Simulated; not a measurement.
**1T-PtTe2 bilayer (AA) in a perpendicular field**

Aim: how the 1T-PtTe2 bilayer (AA) screens a field along its normal, and what the field does to its bands. A positive field points along +c.

Main program and level: unnamed code; plane-wave DFT, PBE-D3(BJ), built-in PAW.

### 1. Set-up

The cell holds 6 atoms: 4 Te and 2 Pt. Cell: a = 4.020 Å, b = 4.020 Å, c = 47.397 Å, α = 90.0°, β = 90.0°, γ = 120.0°. Regions: layer 1: 1T-PtTe2, 3 atoms (2 Te and 1 Pt); layer 2: 1T-PtTe2, 3 atoms (2 Te and 1 Pt). Vacuum lies along c.

### 2. Relaxing the slab

The starting cell is a guess, so the in-plane lattice and the atoms are relaxed first, with the slab cut off from its images along the normal.

Contents of input.yaml:

```yaml
crystal:
  lattice:
    - [4.02, 0.0, 0.0]
    - [-2.01, 3.4814221232, 0.0]
    - [0.0, 0.0, 47.3966535508]
  atoms:
    - { symbol: Te, position: [0.6666666667, 0.3333333333, 0.4135313051] }
    - { symbol: Pt, position: [0.0, 0.0, 0.4393593604] }
    - { symbol: Te, position: [0.3333333333, 0.6666666667, 0.4651874157] }
    - { symbol: Te, position: [0.6666666667, 0.3333333333, 0.5348125843] }
    - { symbol: Pt, position: [0.0, 0.0, 0.5606406396] }
    - { symbol: Te, position: [0.3333333333, 0.6666666667, 0.5864686949] }
  periodic: [true, true, false]
kpoints:
  mp_grid: { grid: [12, 12, 1] }
hamiltonian:
  xc: pbe
  dispersion: d3bj
scf:
  occupations: { method: fermi_dirac, width: 0.05 }
  convergence: { dr2_threshold: 1.0e-09 }
relax:
  f_tol: 0.004
  max_steps: 90
  cell: {}
output:
  write_potential: true
  write_density: true
  volumetric_format: npy
```

Started as:

```sh
$ dft run input.yaml --threads 4 --pin off --max-ram 8192MiB --backend cpu --events-out ev --progress --plain --runs-dir out
```

Numbers of over 12 decimals in the logs are rounded to 6 here.

The log of the run:

```text
Warning: relax.cell: scf.convergence.dr2_threshold = 1e-9 eV is looser than the 1.81204173984e-10 eV advised for a relaxation that steers and ends on the stress (1e-10 eV for each atom of the cell: 6, times the square of relax.cell.stress_2d_tol = 0.05 N/m over 18.2 Å (the atoms' height at the walk's start and 5 Å past either face), 2.748e-2 GPa, over a crystal's default 0.05). What an SCF threshold leaves in a stress goes as its square root, and in the free energy as the threshold itself, and one threshold admits the most on a small cell: [figures from the program's tests cut] Set scf.convergence.dr2_threshold to 1.81204173984e-10 eV or tighter. [rest of the remark cut]
Engine: dft, x86_64-unknown-linux-gnu
Pseudopotentials: kind: paw
Pseudopotential: Te, paw, valence charge 16, recommended cutoff 420 eV (normal), Te.paw
Pseudopotential: Pt, paw, valence charge 18, recommended cutoff 420 eV (normal), Pt.paw
Functional definition: PBE
  parameter kappa = 0.804
  parameter beta = 0.066725
  exchange = pbe_x(kappa = kappa, mu = beta*pi^2/3)
  correlation = pbe_c(beta = beta)
Crystal: 6 atoms, lattice volume = 663.331 Å³
Basis set: ecut = 420 eV, 13011 PW (Γ), exchange–correlation on 54×54×640 points (8 copies of the dense FFT grid, shifted against one another)
Bands: 60, of which v1, the nominal top of the filled ones, is band 50 counted from 1 (49 counted from 0)
Symmetry: 12 space group operations
Space group: P-3m1 (ITA 164), of the structure as read, at distance tolerance 8.7e-5 Å
k-points: 19 of 144
Non-local potential: Te, projectors of the file, l = 0: 2, l = 1: 2, l = 2: 2, l = 3: 2
Non-local potential: Pt, projectors of the file, l = 0: 3, l = 1: 2, l = 2: 2, l = 3: 1
PAW form: soft (Blöchl's): semilocal exchange-correlation on the pseudo side does not see the compensation charge
PAW one-centre angular grid: Te, 590 points (default); XC on 64 Gauss nodes
PAW one-centre angular grid: Pt, 590 points (default); XC on 64 Gauss nodes
Initial density: superposition of atomic densities (neutral atoms: chi_scale 0, normalization atom), corrected by the library's trained network
Initial wavefunctions: pseudopotential atomic-orbital guess
Functional: x = pbe(κ = 0.804, μ = 0.219515), c = pbe(β = 0.066725)
SCF iter   1: F=—  HF=-52969.954852 eV  |F-HF|=—  |Δ(HF+E_count)|=         —  Δρ=1.37e-3  dr2=2.85e-2  ethr=1.77e-3  ⟨swp⟩=16.5  Hψ=7255  notcnv=0  defer=20
preconditioner: auto → LDOS  [insulator: Δε(μ)=0.272 eV  Ē_g=8.923 eV  σ=0.050 eV  W_gap=0.50  n_scr=108 (ndim 8)  ℏωp=9.6 eV  f_vac=0.746  D(μ)=1.06/eV (n_scr^D=8)  ε∞_Penn≈2.1  β→1.0]
SCF iter   2: F=—  HF=-52969.946333 eV  |F-HF|=—  |Δ(HF+E_count)|=   8.52e-3  Δρ=1.36e-3  dr2=4.42e-2  ethr=2.85e-5  ⟨swp⟩=4.8  Hψ=3471  notcnv=0  defer=53
SCF iter   3: F=—  HF=-52969.938935 eV  |F-HF|=—  |Δ(HF+E_count)|=   7.40e-3  Δρ=3.41e-4  dr2=5.33e-3  ethr=2.85e-5  ⟨swp⟩=3.2  Hψ=2291  notcnv=0  defer=53
SCF iter   4: F=—  HF=-52969.938259 eV  |F-HF|=—  |Δ(HF+E_count)|=   6.75e-4  Δρ=1.15e-4  dr2=2.98e-4  ethr=5.33e-6  ⟨swp⟩=3.1  Hψ=1903  notcnv=0  defer=53
SCF iter   5: F=—  HF=-52969.938196 eV  |F-HF|=—  |Δ(HF+E_count)|=   6.37e-5  Δρ=2.23e-5  dr2=4.71e-6  ethr=2.98e-7  ⟨swp⟩=4.1  Hψ=2552  notcnv=0  defer=53
SCF iter   6: F=—  HF=-52969.938341 eV  |F-HF|=—  |Δ(HF+E_count)|=   1.45e-4  Δρ=9.65e-6  dr2=1.07e-6  ethr=4.71e-9  ⟨swp⟩=3.5  Hψ=2609  notcnv=0  defer=53
SCF iter   7: F=—  HF=-52969.938341 eV  |F-HF|=—  |Δ(HF+E_count)|=   4.98e-7  Δρ=2.15e-6  dr2=6.58e-8  ethr=1.07e-9  ⟨swp⟩=3.0  Hψ=1986  notcnv=0  defer=53
SCF iter   8: F=—  HF=-52969.938341 eV  |F-HF|=—  |Δ(HF+E_count)|=   1.11e-7  Δρ=1.12e-6  dr2=9.20e-9  ethr=6.58e-11  ⟨swp⟩=3.7  Hψ=2455  notcnv=0  defer=53
SCF iter   9: F=-52969.938341 eV  HF=-52969.938341 eV  |F-HF|=6.40e-9  |Δ(HF+E_count)|=   3.78e-8  Δρ=2.20e-7  dr2=2.75e-10  ethr=1.00e-12  ⟨swp⟩=9.8  Hψ=9085  notcnv=0
SCF 1 converged in 9 iterations: F = -52969.938341 eV  dr2 = 2.75e-10
  greatest PAW one-centre occupation: 1.000 electrons in one spin orbital (limit 2), on the Pt atom at site 4 (counted from 0), in its partial waves of l = 0
relax step   1: F+E_penalty+E_count = -52969.93834121 eV  Δ(F+E_penalty+E_count) = +0.000e0 eV  max|allowed force component| = 2.008e0 eV/Å  Δτ_max = 0.0000 Å  P = +8.386 N/m  Ω = 663.331 Å³  fix = [c, alpha, beta]  reactions: c +0.000 N/m  (9 SCF iters, accepted)
Crystal: 6 atoms, lattice volume = 671.021 Å³
Basis set: ecut = 420 eV, 13131 PW (Γ), exchange–correlation on 54×54×640 points (8 copies of the dense FFT grid, shifted against one another)
Initial density: handed on by an earlier stage of this run
Initial wavefunctions: those handed on with the density
iter 1 solved again at ethr=1.41e-4 eV; its pass at ethr=3.10e-3 eV (dr2=1.41e-1 eV) is discarded
SCF iter   1: F=—  HF=-52970.570316 eV  |F-HF|=—  |Δ(HF+E_count)|=         —  Δρ=5.08e-3  dr2=1.46e-1  ethr=1.41e-4  ⟨swp⟩=4.8  Hψ=7260  notcnv=0
preconditioner: auto → LDOS  [metal: Δε(μ)=0.062 eV  Ē_g=8.336 eV  σ=0.050 eV  W_gap=0.28  n_scr=106 (ndim 8)  ℏωp=9.5 eV  f_vac=0.738  D(μ)=2.20/eV (n_scr^D=10)  β→1.0]
SCF iter   2: F=—  HF=-52970.573346 eV  |F-HF|=—  |Δ(HF+E_count)|=   3.03e-3  Δρ=2.63e-3  dr2=1.19e-1  ethr=1.41e-4  ⟨swp⟩=4.7  Hψ=3279  notcnv=0  defer=14
SCF iter   3: F=—  HF=-52970.549708 eV  |F-HF|=—  |Δ(HF+E_count)|=   2.36e-2  Δρ=6.90e-4  dr2=7.08e-3  ethr=1.19e-4  ⟨swp⟩=3.9  Hψ=2506  notcnv=0  defer=32
SCF iter   4: F=—  HF=-52970.548200 eV  |F-HF|=—  |Δ(HF+E_count)|=   1.51e-3  Δρ=1.71e-4  dr2=3.28e-4  ethr=7.08e-6  ⟨swp⟩=3.1  Hψ=2350  notcnv=0  defer=35
SCF iter   5: F=—  HF=-52970.548254 eV  |F-HF|=—  |Δ(HF+E_count)|=   5.44e-5  Δρ=4.03e-5  dr2=1.19e-5  ethr=3.28e-7  ⟨swp⟩=4.2  Hψ=2702  notcnv=0  defer=35
SCF iter   6: F=—  HF=-52970.548255 eV  |F-HF|=—  |Δ(HF+E_count)|=   1.07e-6  Δρ=1.32e-5  dr2=2.15e-6  ethr=1.19e-8  ⟨swp⟩=3.4  Hψ=2474  notcnv=0  defer=35
SCF iter   7: F=—  HF=-52970.548379 eV  |F-HF|=—  |Δ(HF+E_count)|=   1.24e-4  Δρ=4.92e-6  dr2=3.70e-7  ethr=2.15e-9  ⟨swp⟩=3.2  Hψ=2254  notcnv=0  defer=35
SCF iter   8: F=—  HF=-52970.548379 eV  |F-HF|=—  |Δ(HF+E_count)|=   3.56e-8  Δρ=1.33e-6  dr2=1.74e-8  ethr=3.70e-10  ⟨swp⟩=3.0  Hψ=1822  notcnv=0  defer=35
SCF iter   9: F=—  HF=-52970.548379 eV  |F-HF|=—  |Δ(HF+E_count)|=   1.73e-7  Δρ=3.47e-7  dr2=1.53e-9  ethr=1.74e-11  ⟨swp⟩=3.2  Hψ=2271  notcnv=0  defer=35
SCF iter  10: F=-52970.548379 eV  HF=-52970.548379 eV  |F-HF|=1.76e-9  |Δ(HF+E_count)|=   5.19e-8  Δρ=9.50e-8  dr2=7.49e-11  ethr=1.00e-12  ⟨swp⟩=11.1  Hψ=7726  notcnv=0
SCF 2 converged in 10 iterations: F = -52970.548379 eV  dr2 = 7.49e-11
[...]
SCF iter   8: F=—  HF=-52970.701002 eV  |F-HF|=—  |Δ(HF+E_count)|=   2.89e-7  Δρ=2.21e-6  dr2=9.73e-8  ethr=4.88e-10  ⟨swp⟩=3.0  Hψ=2125  notcnv=0  defer=13
SCF iter   9: F=—  HF=-52970.701002 eV  |F-HF|=—  |Δ(HF+E_count)|=   1.01e-7  Δρ=9.36e-7  dr2=5.60e-9  ethr=9.73e-11  ⟨swp⟩=3.1  Hψ=2171  notcnv=0  defer=13
SCF iter  10: F=-52970.701002 eV  HF=-52970.701002 eV  |F-HF|=3.56e-9  |Δ(HF+E_count)|=   1.23e-8  Δρ=2.86e-7  dr2=7.02e-10  ethr=1.00e-12  ⟨swp⟩=12.5  Hψ=8642  notcnv=0
SCF 3 converged in 10 iterations: F = -52970.701002 eV  dr2 = 7.02e-10
relax step   3: F+E_penalty+E_count = -52970.70100248 eV  Δ(F+E_penalty+E_count) = -1.526e-1 eV  max|allowed force component| = 1.976e-1 eV/Å  Δτ_max = 0.1949 Å  P = -0.899 N/m  Ω = 657.138 Å³  energy of the carried Pulay correction = +3.779e-4 eV  fix = [c, alpha, beta]  reactions: c -0.000 N/m  (10 SCF iters, accepted)
[...]
relax step   4: F+E_penalty+E_count = -52970.70188498 eV  Δ(F+E_penalty+E_count) = -8.825e-4 eV  max|allowed force component| = 2.747e-1 eV/Å  Δτ_max = 0.1496 Å  P = +0.616 N/m  Ω = 657.070 Å³  energy of the carried Pulay correction = +3.820e-4 eV  fix = [c, alpha, beta]  reactions: c +0.000 N/m  (10 SCF iters, accepted)
[...]
relax step   5: F+E_penalty+E_count = -52970.71942593 eV  Δ(F+E_penalty+E_count) = -1.754e-2 eV  max|allowed force component| = 2.397e-2 eV/Å  Δτ_max = 0.0713 Å  P = +0.086 N/m  Ω = 659.708 Å³  energy of the carried Pulay correction = +2.206e-4 eV  fix = [c, alpha, beta]  reactions: c +0.000 N/m  (9 SCF iters, accepted)
[...]
relax step   6: F+E_penalty+E_count = -52970.71951131 eV  Δ(F+E_penalty+E_count) = -8.539e-5 eV  max|allowed force component| = 8.883e-3 eV/Å  Δτ_max = 0.0038 Å  P = -0.049 N/m  Ω = 659.887 Å³  energy of the carried Pulay correction = +2.097e-4 eV  fix = [c, alpha, beta]  reactions: c -0.000 N/m  (7 SCF iters, accepted)
[...]
relax step   7: F+E_penalty+E_count = -52970.71953161 eV  Δ(F+E_penalty+E_count) = -2.030e-5 eV  max|allowed force component| = 3.753e-5 eV/Å  Δτ_max = 0.0005 Å  P = -0.002 N/m  Ω = 659.756 Å³  energy of the carried Pulay correction = +2.177e-4 eV  fix = [c, alpha, beta]  reactions: c -0.000 N/m  (6 SCF iters, accepted)
Initial wavefunctions: pseudopotential atomic-orbital guess (no wavefunctions were taken with the density)
iter 1 solved again at ethr=8.39e-7 eV; its pass at ethr=3.10e-3 eV (dr2=8.39e-4 eV) is discarded
SCF iter   1: F=—  HF=-52970.719227 eV  |F-HF|=—  |Δ(HF+E_count)|=         —  Δρ=4.31e-6  dr2=3.43e-8  ethr=8.39e-7  ⟨swp⟩=5.8  Hψ=11727  notcnv=0
eigensolver tolerance schedule: the retry pair's looser diagonalisation over-reported the residual by 24444.39 of it (diagonalisation noise at an unbounded share of the residual, at the tolerance the schedule requests for it); recorded, not acted on — ethr = c·dr2/N_el stays at c = 1.0e-1
SCF iter   2: F=—  HF=-52970.719323 eV  |F-HF|=—  |Δ(HF+E_count)|=   9.68e-5  Δρ=2.69e-6  dr2=6.48e-8  ethr=3.43e-11  ⟨swp⟩=5.9  Hψ=4590  notcnv=0
SCF iter   3: F=—  HF=-52970.719323 eV  |F-HF|=—  |Δ(HF+E_count)|=   1.57e-8  Δρ=9.75e-7  dr2=4.70e-9  ethr=3.43e-11  ⟨swp⟩=3.0  Hψ=2280  notcnv=0
SCF iter   4: F=—  HF=-52970.719323 eV  |F-HF|=—  |Δ(HF+E_count)|=   5.77e-9  Δρ=3.51e-7  dr2=1.49e-9  ethr=4.70e-12  ⟨swp⟩=3.0  Hψ=2475  notcnv=0
SCF iter   5: F=-52970.719323 eV  HF=-52970.719323 eV  |F-HF|=1.75e-10  |Δ(HF+E_count)|=  1.82e-10  Δρ=1.35e-7  dr2=2.17e-10  ethr=1.00e-12  ⟨swp⟩=19.5  Hψ=8937  notcnv=0
SCF 8 converged in 5 iterations: F = -52970.719323 eV  dr2 = 2.17e-10
relax step   8: F+E_penalty+E_count = -52970.71932333 eV  Δ(F+E_penalty+E_count) = +2.083e-4 eV  max|allowed force component| = 3.278e-5 eV/Å  Δτ_max = 0.0000 Å  P = -0.004 N/m  Ω = 659.756 Å³  fix = [c, alpha, beta]  reactions: c -0.000 N/m  stress off target by 3.63e-3 N/m on what of the cell is left free  SCF on the basis re-selected at this cell (its energy is not comparable with the rows above)  (5 SCF iters)
basis re-selected at this cell: Δ(F+E_penalty+E_count) = +2.083e-4 eV, ΔP = -0.001 N/m vs the last step (what re-selecting the basis moved, of the pressure what is left beyond the Pulay correction that the steps carried, after the strain that the cell walked since its last selection, with what the two solves' SCF thresholds leave and, on support functions, any second-order correction that the steps lacked; it is no m [...]
WARN: The output density's exchange-correlation potential varies sharply where the density is thin. Do not read a vacuum level from v_tot or v_xc, or from such a field of the output density. On a cell that repeats whose density bears no net charge and no dipole along the vacuum's axis use v_es (v_loc + v_h of the components); under efield.dipole_correction with no amplitude use v_es + v_field, which holds any externa [...]
SCF converged after 5 iterations
Free energy (F): -52970.719323 eV
Harris-Foulkes:  -52970.719323 eV  (|F-HF|=1.75e-10)
Internal energy: -52970.700459 eV  (E = F + TS)
E sigma→0 (E₀):  -52970.709891 eV
Entropy (-TS):   -0.018864 eV (-3.144 meV/atom)
Fermi energy:    -4.260785 eV
--- Per-component energies (eV) ---
  E_band       = -3201.807215
  E_kinetic    = 2000.904817
  E_local      = -565115.878995  (includes V_loc(G=0)·N_el)
  E_nonlocal   = -843.115250
  E_hartree    = 281940.028176
  E_xc         = -1022.484154
  E_vxc        = -1024.620486  (∫ρ·V_xc dr)
  E_paw        = -37558.584446  (= ΣΔE_a)
  E_vpaw       = -2099.149930  (= ΣTr[D̂ρ^β])
  E_aug_tail   = -0.000273  (compensation charges beyond the density's cutoff)
  E_ewald      = 267631.116123
  E_disp       = -2.686457  (pairwise vdW)
  E_smearing   = -0.018864  (= −TS)
  E_closure    = 0.000000  (closes the sum)
  Σ components = -52970.719323   (vs F -52970.719323, Δ=0.00e0)
--- Forces (eV/Å), atoms counted from 1 ---
  atom   1  Te    -0.00000000     0.00000000    -0.00001938
  atom   2  Pt     0.00000000    -0.00000000    -0.00003278
  atom   3  Te     0.00000000    -0.00000000     0.00001761
  atom   4  Te     0.00000000     0.00000000    -0.00001761
  atom   5  Pt    -0.00000000     0.00000000     0.00003278
  atom   6  Te    -0.00000000    -0.00000000     0.00001938
  max |Σ_I F_I| component: 3.40e-18 eV/Å
--- 2D stress c σ (N/m, compression-positive) ---
       -0.003627       0.000000      -0.000000
        0.000000      -0.003627      -0.000000
       -0.000000      -0.000000      -0.000000
  P = ½ c Tr σ = -0.0036 N/m
--- Band table (eV; the first three rows and the last of 19) ---
  k-point 0: bands = [... 46 lower, -5.2327, -4.7790, -4.7790, -3.9550, -2.9150, -2.9150, -2.2660, -2.2660, ... 6 higher]
  k-point 1: bands = [... 46 lower, -5.3058, -5.0626, -4.8212, -3.8498, -3.2267, -3.0481, -2.7827, -2.3266, ... 6 higher]
  k-point 2: bands = [... 46 lower, -5.5502, -5.2510, -5.0096, -4.6877, -3.6594, -3.2660, -2.9383, -2.4310, ... 6 higher]
  k-point 18: bands = [... 46 lower, -6.8277, -6.8277, -6.2652, -6.2652, -4.2127, -4.2127, -2.7360, -2.7360, ... 6 higher]
  the weakly bound empty levels are not read free of the cell's end (no_gap_told)
--- Relaxed structure (7 steps of the walk, 7 accepted, 1 SCFs on fresh bases) ---
  F+E_penalty+E_count = -52970.71932333 eV   max|allowed force component| = 3.278e-5 eV/Å   (the final SCF, on the basis selected at the relaxed cell)
  cell:  # Å, volume = 659.7558 Å³
    - [4.009151, 0, 0]
    - [-2.004576, 3.472027, 0]
    - [0, 0, 47.3966535508]
  atoms:
    - { symbol: Te, position: [0.666667, 0.333333, 0.415865] }
    - { symbol: Pt, position: [1.5880463639915174e-18, 3.1760927279830328e-18, 0.445663] }
    - { symbol: Te, position: [0.333333, 0.666667, 0.474321] }
    - { symbol: Te, position: [0.666667, 0.333333, 0.525679] }
    - { symbol: Pt, position: [-1.5880463639915162e-18, -3.1760927279830324e-18, 0.554337] }
    - { symbol: Te, position: [0.333333, 0.666667, 0.584135] }
```

Run time: 2.6 min. Hardware: 4 threads of Intel Xeon at 2.70GHz, shared host; peak memory 1.6 GiB; 9.7 min of CPU time.

Step by step:

| step | energy less that of the first step (eV) | largest force component (eV/Å) | volume (Å³) |
| --- | --- | --- | --- |
| 1 | 0.0000 | 2.0078 | 663.33 |
| 2 | -0.6100 | 0.3803 | 671.02 |
| 3 | -0.7627 | 0.1976 | 657.14 |
| 4 | -0.7635 | 0.2747 | 657.07 |
| 5 | -0.7811 | 0.0240 | 659.71 |
| 6 | -0.7812 | 0.0089 | 659.89 |
| 7 | -0.7812 | 0.0000 | 659.76 |
| 8* | -0.7810 | 0.0000 | 659.76 |

Relaxation steps marked * repeat the geometry before them on a plane-wave basis chosen anew for their cell, so energy and pressure can jump there.

The run keeps the 12 symmetry operations that it works with, so distortions that break them were not tested.

| cell as run | before | after | change |
| --- | --- | --- | --- |
| a (Å) | 4.020 | 4.009 | -0.3 % |
| b (Å) | 4.020 | 4.009 | -0.3 % |

The atoms that moved most (Å, along periodic axes as changes of fractional coordinates times the final cell, across vacuum about the mean position):

| atom | dx | dy | dz | length |
| --- | --- | --- | --- | --- |
| Te4 | 0.000 | 0.000 | -0.433 | 0.433 |
| Te3 | 0.000 | 0.000 | 0.433 | 0.433 |
| Pt2 | 0.000 | 0.000 | 0.299 | 0.299 |
| Pt5 | 0.000 | 0.000 | -0.299 | 0.299 |
| Te1 | 0.000 | 0.000 | 0.111 | 0.111 |
| Te6 | 0.000 | 0.000 | -0.111 | 0.111 |

The relaxed structure:

```cif
data_structure
_symmetry_space_group_name_H-M 'P 1'
_symmetry_Int_Tables_number 1
_cell_length_a 4.0092
_cell_length_b 4.0092
_cell_length_c 47.3967
_cell_angle_alpha 90.000
_cell_angle_beta 90.000
_cell_angle_gamma 120.000
_cell_volume 659.76
loop_
_atom_site_label
_atom_site_type_symbol
_atom_site_fract_x
_atom_site_fract_y
_atom_site_fract_z
_atom_site_occupancy
Te1 Te 0.66667 0.33333 0.41586 1
Pt2 Pt 0.00000 0.00000 0.44566 1
Te3 Te 0.33333 0.66667 0.47432 1
Te4 Te 0.66667 0.33333 0.52568 1
Pt5 Pt 0.00000 0.00000 0.55434 1
Te6 Te 0.33333 0.66667 0.58414 1
```

This step gave:

| Property | Result |
| --- | --- |
| energy at zero smearing | -52970.7099 eV |

The lattice constant a goes from 4.020 to 4.009 Å.

(Continued in part 2 of 2.)

[Logs are printed without paths, hosts, clocks, repeated set-up lines and the standing remarks that a program may print on its own settings, such as how far it seeks lower states.]

[Hosts, paths, dates, database ids (printed as entryN), source tags and the programs' standing remarks are cut or masked in the printed files.]

[Maps of the electrostatic potential energy from the program leave out the sawtooth potential of an applied field or a dipole correction, so their vacuum need not be flat; planar profiles and work functions include it.]
